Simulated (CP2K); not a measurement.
# Near-edge X-ray absorption of formaldoxime by TDDFT, part 2 of 3

Where do the core excitations of formaldoxime lie (O K and C K edges), and which settings decide that?

CP2K 2026.2; core excitations of formaldoxime by linear-response TDDFT with core-valence separation.

So far. Step 2 (Geometry): The optimisation converged. Bond lengths (Å): C1–N2 1.279, N2–O3 1.416, C–H 1.090 to 1.095, O–H 0.973. Step 4 (GW2X correction, O K edge): Against PBEh(45%) in aug-cc-pVTZ, the leading line moves by +3.43 eV, to 534.11 eV.

### 6. GW2X correction, C K edge

Level of this step: core excitations by linear-response TDDFT with core-valence separation, all-electron GAPW, PBEh(45%), GW2X correction of the core level (CP2K).

Changed: GW2X switched on. The orbitals of the earlier run with this functional and basis are copied in, so most of the SCF is skipped.

Input file run.inp:

```
&GLOBAL
  PROJECT mol
  RUN_TYPE ENERGY
  PRINT_LEVEL LOW
  PREFERRED_DIAG_LIBRARY SCALAPACK
&END GLOBAL
&FORCE_EVAL
  &DFT
    BASIS_SET_FILE_NAME EMSL_BASIS_SETS
    POTENTIAL_FILE_NAME POTENTIAL
    AUTO_BASIS RI_XAS MEDIUM
    CHARGE 0
    &MGRID
      CUTOFF 300
      REL_CUTOFF 50
      NGRIDS 5
    &END MGRID
    &QS
      METHOD GAPW
    &END QS
    &POISSON
      PERIODIC NONE
      PSOLVER WAVELET
    &END POISSON
    &SCF
      SCF_GUESS RESTART
      EPS_SCF 1.0E-07
      MAX_SCF 60
    &END SCF
    &XC
      &XC_FUNCTIONAL
        &HYB_GGA_XC_PBEH
          _BETA 0.45
        &END HYB_GGA_XC_PBEH
      &END XC_FUNCTIONAL
      &HF
        FRACTION 0.45
        &MEMORY
          MAX_MEMORY 3600
        &END MEMORY
      &END HF
    &END XC
    &XAS_TDP
      &DONOR_STATES
        DEFINE_EXCITED BY_INDEX
        ATOM_LIST 1
        STATE_TYPES 1s
        N_SEARCH 3
        LOCALIZE
      &END DONOR_STATES
      TAMM_DANCOFF T
      N_EXCITED 30
      GRID C 150 200
      &KERNEL
        RI_REGION 3
        &XC_FUNCTIONAL
          &HYB_GGA_XC_PBEH
            _BETA 0.45
          &END HYB_GGA_XC_PBEH
        &END XC_FUNCTIONAL
        &EXACT_EXCHANGE
          FRACTION 0.45
        &END EXACT_EXCHANGE
      &END KERNEL
      &GW2X
      &END GW2X
    &END XAS_TDP
    &LOCALIZE
    &END LOCALIZE
  &END DFT
  &SUBSYS
    &CELL
      ABC 12 12 12
      PERIODIC NONE
    &END CELL
    &TOPOLOGY
      &CENTER_COORDINATES
      &END CENTER_COORDINATES
    &END TOPOLOGY
    &COORD
      C    -0.880377   -0.115851   -0.017470
      N     0.266107   -0.170670    0.547500
      O     1.287140    0.295177   -0.316119
      H    -1.722380   -0.462047    0.581119
      H    -1.028963    0.251140   -1.038225
      H     2.078473    0.202251    0.243195
    &END COORD
    &KIND C
      BASIS_SET aug-cc-pVTZ
      POTENTIAL ALL
    &END KIND
    &KIND N
      BASIS_SET aug-cc-pVTZ
      POTENTIAL ALL
    &END KIND
    &KIND O
      BASIS_SET aug-cc-pVTZ
      POTENTIAL ALL
    &END KIND
    &KIND H
      BASIS_SET aug-cc-pVTZ
      POTENTIAL ALL
    &END KIND
  &END SUBSYS
&END FORCE_EVAL
```

Started as:

```sh
$ OMP_NUM_THREADS=2 cp2k.psmp -i run.inp -o run.out
```

Numbers of over 12 decimals in the logs are rounded to 6 here.

Log:

```text
 [... SCF ...]
 Total energy:                                              -169.688869
 [...]
  # Start of calculations for donor state of type 1s for atom   1 of kind C
    The following localized MO(s) have been associated with the donor state(s)
    based on the overlap with the components of a minimal STO basis:
                                             Spin   MO index     overlap(sum)
                                                1          3          1.00705
[...]
4                        0.000002
      Final GW2X shift for this donor MO (eV):   5.181468
    Calculations done:
    First singlet XAS excitation energy (eV):                286.001994
    Ionization potentials for XPS (GW2X):                    292.028486
  !===========================================================================!
  !     End of TDDFPT driven X-rays absorption spectroscopy calculations      !
  !===========================================================================!
 ENERGY| Total FORCE_EVAL ( QS ) energy [hartree]           -168.901636
```

Wall time 31 s (2 threads of Arm Neoverse V1, shared host); peak memory 2.5 GiB.

The closing ENERGY line (-168.902 Ha) differs from the SCF total energy (-169.689 Ha); it is printed after the GW2X step and isn't used here.

Against PBEh(45%) in aug-cc-pVTZ, the leading line moves by +5.18 eV, to 286.00 eV.

| atom | GW2X shift (eV) | core ionisation energy (eV) | leading line (eV) | term value (eV) |
| --- | --- | --- | --- | --- |
| C1 | 5.18 | 292.03 | 286.00 | 6.03 |

### 7. Another functional, O K edge

Changed: functional from PBEh(45%) to BHandHLYP.

Input file run.inp:

```
&GLOBAL
  PROJECT mol
  RUN_TYPE ENERGY
  PRINT_LEVEL LOW
  PREFERRED_DIAG_LIBRARY SCALAPACK
&END GLOBAL
&FORCE_EVAL
  &DFT
    BASIS_SET_FILE_NAME EMSL_BASIS_SETS
    POTENTIAL_FILE_NAME POTENTIAL
    AUTO_BASIS RI_XAS MEDIUM
    CHARGE 0
    &MGRID
      CUTOFF 300
      REL_CUTOFF 50
      NGRIDS 5
    &END MGRID
    &QS
      METHOD GAPW
    &END QS
    &POISSON
      PERIODIC NONE
      PSOLVER WAVELET
    &END POISSON
    &SCF
      SCF_GUESS ATOMIC
      EPS_SCF 1.0E-07
      MAX_SCF 60
    &END SCF
    &XC
      &XC_FUNCTIONAL
        &HYB_GGA_XC_BHANDHLYP
        &END HYB_GGA_XC_BHANDHLYP
      &END XC_FUNCTIONAL
      &HF
        FRACTION 0.5
        &MEMORY
          MAX_MEMORY 3600
        &END MEMORY
      &END HF
    &END XC
    &XAS_TDP
      &DONOR_STATES
        DEFINE_EXCITED BY_INDEX
        ATOM_LIST 3
        STATE_TYPES 1s
        N_SEARCH 3
        LOCALIZE
      &END DONOR_STATES
      TAMM_DANCOFF T
      N_EXCITED 30
      GRID O 150 200
      &KERNEL
        RI_REGION 3
        &XC_FUNCTIONAL
          &HYB_GGA_XC_BHANDHLYP
          &END HYB_GGA_XC_BHANDHLYP
        &END XC_FUNCTIONAL
        &EXACT_EXCHANGE
          FRACTION 0.5
        &END EXACT_EXCHANGE
      &END KERNEL
    &END XAS_TDP
    &LOCALIZE
    &END LOCALIZE
  &END DFT
  &SUBSYS
    &CELL
      ABC 12 12 12
      PERIODIC NONE
    &END CELL
    &TOPOLOGY
      &CENTER_COORDINATES
      &END CENTER_COORDINATES
    &END TOPOLOGY
    &COORD
      C    -0.880377   -0.115851   -0.017470
      N     0.266107   -0.170670    0.547500
      O     1.287140    0.295177   -0.316119
      H    -1.722380   -0.462047    0.581119
      H    -1.028963    0.251140   -1.038225
      H     2.078473    0.202251    0.243195
    &END COORD
    &KIND C
      BASIS_SET aug-cc-pVTZ
      POTENTIAL ALL
    &END KIND
    &KIND N
      BASIS_SET aug-cc-pVTZ
      POTENTIAL ALL
    &END KIND
    &KIND O
      BASIS_SET aug-cc-pVTZ
      POTENTIAL ALL
    &END KIND
    &KIND H
      BASIS_SET aug-cc-pVTZ
      POTENTIAL ALL
    &END KIND
  &END SUBSYS
&END FORCE_EVAL
```

Log:

```text
 [... SCF ...]
 Total energy:                                              -169.780093
 [...]
  # Start of calculations for donor state of type 1s for atom   3 of kind O
    The following localized MO(s) have been associated with the donor state(s)
    based on the overlap with the components of a minimal STO basis:
                                             Spin   MO index     overlap(sum)
                                                1          1          0.99850
    The next best overlap for spin 1 is 0.00000 for MO with index    1
    Mulliken population analysis retricted to the associated MO(s) yields:
                                                  Spin  MO index     charge
                                                     1         1      0.999
    Calculations done:
    First singlet XAS excitation energy (eV):                533.043673
  !===========================================================================!
  !     End of TDDFPT driven X-rays absorption spectroscopy calculations      !
  !===========================================================================!
 ENERGY| Total FORCE_EVAL ( QS ) energy [hartree]           -169.780093
```

It took 68 s on 2 threads; peak memory 2.3 GiB.

For O3 the rule picks another line of the list in the two runs, so no shift is given.

### 8. Another functional, C K edge

Changed: functional from PBEh(45%) to PBE0.

Input file run.inp:

```
&GLOBAL
  PROJECT mol
  RUN_TYPE ENERGY
  PRINT_LEVEL LOW
  PREFERRED_DIAG_LIBRARY SCALAPACK
&END GLOBAL
&FORCE_EVAL
  &DFT
    BASIS_SET_FILE_NAME EMSL_BASIS_SETS
    POTENTIAL_FILE_NAME POTENTIAL
    AUTO_BASIS RI_XAS MEDIUM
    CHARGE 0
    &MGRID
      CUTOFF 300
      REL_CUTOFF 50
      NGRIDS 5
    &END MGRID
    &QS
      METHOD GAPW
    &END QS
    &POISSON
      PERIODIC NONE
      PSOLVER WAVELET
    &END POISSON
    &SCF
      SCF_GUESS ATOMIC
      EPS_SCF 1.0E-07
      MAX_SCF 60
    &END SCF
    &XC
      &XC_FUNCTIONAL
        &HYB_GGA_XC_PBEH
        &END HYB_GGA_XC_PBEH
      &END XC_FUNCTIONAL
      &HF
        FRACTION 0.25
        &MEMORY
          MAX_MEMORY 3600
        &END MEMORY
      &END HF
    &END XC
    &XAS_TDP
      &DONOR_STATES
        DEFINE_EXCITED BY_INDEX
        ATOM_LIST 1
        STATE_TYPES 1s
        N_SEARCH 3
        LOCALIZE
      &END DONOR_STATES
      TAMM_DANCOFF T
      N_EXCITED 30
      GRID C 150 200
      &KERNEL
        RI_REGION 3
        &XC_FUNCTIONAL
          &HYB_GGA_XC_PBEH
          &END HYB_GGA_XC_PBEH
        &END XC_FUNCTIONAL
        &EXACT_EXCHANGE
          FRACTION 0.25
        &END EXACT_EXCHANGE
      &END KERNEL
    &END XAS_TDP
    &LOCALIZE
    &END LOCALIZE
  &END DFT
  &SUBSYS
    &CELL
      ABC 12 12 12
      PERIODIC NONE
    &END CELL
    &TOPOLOGY
      &CENTER_COORDINATES
      &END CENTER_COORDINATES
    &END TOPOLOGY
    &COORD
      C    -0.880377   -0.115851   -0.017470
      N     0.266107   -0.170670    0.547500
      O     1.287140    0.295177   -0.316119
      H    -1.722380   -0.462047    0.581119
      H    -1.028963    0.251140   -1.038225
      H     2.078473    0.202251    0.243195
    &END COORD
    &KIND C
      BASIS_SET aug-cc-pVTZ
      POTENTIAL ALL
    &END KIND
    &KIND N
      BASIS_SET aug-cc-pVTZ
      POTENTIAL ALL
    &END KIND
    &KIND O
      BASIS_SET aug-cc-pVTZ
      POTENTIAL ALL
    &END KIND
    &KIND H
      BASIS_SET aug-cc-pVTZ
      POTENTIAL ALL
    &END KIND
  &END SUBSYS
&END FORCE_EVAL
```

Log:

```text
 [... SCF ...]
 Total energy:                                              -169.689617
 [...]
  # Start of calculations for donor state of type 1s for atom   1 of kind C
    The following localized MO(s) have been associated with the donor state(s)
    based on the overlap with the components of a minimal STO basis:
                                             Spin   MO index     overlap(sum)
                                                1          3          1.00960
    The next best overlap for spin 1 is 0.00000 for MO with index    1
    Mulliken population analysis retricted to the associated MO(s) yields:
                                                  Spin  MO index     charge
                                                     1         3      1.011
    Calculations done:
    First singlet XAS excitation energy (eV):                275.545658
  !===========================================================================!
  !     End of TDDFPT driven X-rays absorption spectroscopy calculations      !
  !===========================================================================!
 ENERGY| Total FORCE_EVAL ( QS ) energy [hartree]           -169.689617
```

It took 69 s on 2 threads; peak memory 2.3 GiB.

Against PBEh(45%) in aug-cc-pVTZ, the leading line moves by -5.27 eV, to 275.55 eV; the strength of C1's goes from 0.0546 to 0.0413. The next line of C1 over the strength cut lies 2.61 eV higher, against 3.92.

### 9. GW2X on another functional, O K edge

Changed: functional from PBEh(45%) to BHandHLYP and GW2X switched on. The orbitals of the earlier run with this functional and basis are copied in, so most of the SCF is skipped.

Input file run.inp:

```
&GLOBAL
  PROJECT mol
  RUN_TYPE ENERGY
  PRINT_LEVEL LOW
  PREFERRED_DIAG_LIBRARY SCALAPACK
&END GLOBAL
&FORCE_EVAL
  &DFT
    BASIS_SET_FILE_NAME EMSL_BASIS_SETS
    POTENTIAL_FILE_NAME POTENTIAL
    AUTO_BASIS RI_XAS MEDIUM
    CHARGE 0
    &MGRID
      CUTOFF 300
      REL_CUTOFF 50
      NGRIDS 5
    &END MGRID
    &QS
      METHOD GAPW
    &END QS
    &POISSON
      PERIODIC NONE
      PSOLVER WAVELET
    &END POISSON
    &SCF
      SCF_GUESS RESTART
      EPS_SCF 1.0E-07
      MAX_SCF 60
    &END SCF
    &XC
      &XC_FUNCTIONAL
        &HYB_GGA_XC_BHANDHLYP
        &END HYB_GGA_XC_BHANDHLYP
      &END XC_FUNCTIONAL
      &HF
        FRACTION 0.5
        &MEMORY
          MAX_MEMORY 3600
        &END MEMORY
      &END HF
    &END XC
    &XAS_TDP
      &DONOR_STATES
        DEFINE_EXCITED BY_INDEX
        ATOM_LIST 3
        STATE_TYPES 1s
        N_SEARCH 3
        LOCALIZE
      &END DONOR_STATES
      TAMM_DANCOFF T
      N_EXCITED 30
      GRID O 150 200
      &KERNEL
        RI_REGION 3
        &XC_FUNCTIONAL
          &HYB_GGA_XC_BHANDHLYP
          &END HYB_GGA_XC_BHANDHLYP
        &END XC_FUNCTIONAL
        &EXACT_EXCHANGE
          FRACTION 0.5
        &END EXACT_EXCHANGE
      &END KERNEL
      &GW2X
      &END GW2X
    &END XAS_TDP
    &LOCALIZE
    &END LOCALIZE
  &END DFT
  &SUBSYS
    &CELL
      ABC 12 12 12
      PERIODIC NONE
    &END CELL
    &TOPOLOGY
      &CENTER_COORDINATES
      &END CENTER_COORDINATES
    &END TOPOLOGY
    &COORD
      C    -0.880377   -0.115851   -0.017470
      N     0.266107   -0.170670    0.547500
      O     1.287140    0.295177   -0.316119
      H    -1.722380   -0.462047    0.581119
      H    -1.028963    0.251140   -1.038225
      H     2.078473    0.202251    0.243195
    &END COORD
    &KIND C
      BASIS_SET aug-cc-pVTZ
      POTENTIAL ALL
    &END KIND
    &KIND N
      BASIS_SET aug-cc-pVTZ
      POTENTIAL ALL
    &END KIND
    &KIND O
      BASIS_SET aug-cc-pVTZ
      POTENTIAL ALL
    &END KIND
    &KIND H
      BASIS_SET aug-cc-pVTZ
      POTENTIAL ALL
    &END KIND
  &END SUBSYS
&END FORCE_EVAL
```

Log:

```text
 [... SCF ...]
 Total energy:                                              -169.780093
 [...]
  # Start of calculations for donor state of type 1s for atom   3 of kind O
    The following localized MO(s) have been associated with the donor state(s)
    based on the overlap with the components of a minimal STO basis:
                                             Spin   MO index     overlap(sum)
                                                1          1          0.99850
[...]
4                        0.000077
      Final GW2X shift for this donor MO (eV):   0.113658
    Calculations done:
    First singlet XAS excitation energy (eV):                533.157332
    Ionization potentials for XPS (GW2X):                    537.017479
  !===========================================================================!
  !     End of TDDFPT driven X-rays absorption spectroscopy calculations      !
  !===========================================================================!
 ENERGY| Total FORCE_EVAL ( QS ) energy [hartree]           -168.900570
```

Wall time 31 s (2 threads); peak memory 2.5 GiB.

The closing ENERGY line (-168.901 Ha) differs from the SCF total energy (-169.780 Ha); it is printed after the GW2X step and isn't used here.

For O3 the rule picks another line of the list in the two runs, so no shift is given.

| atom | GW2X shift (eV) | core ionisation energy (eV) | leading line (eV) | term value (eV) |
| --- | --- | --- | --- | --- |
| O3 | 0.11 | 537.02 | 533.16 | 3.86 |

(Continued in part 3 of 3.)

[Banner, clock and machine lines of the logs are left out without a mark of their own.]

[Logs are printed without paths, hosts, clocks, repeated set-up lines and the standing remarks that a program may print on its own settings, such as how far it seeks lower states.]

[Hosts, paths, dates, database ids (printed as entryN), source tags and the programs' standing remarks are cut or masked in the printed files.]
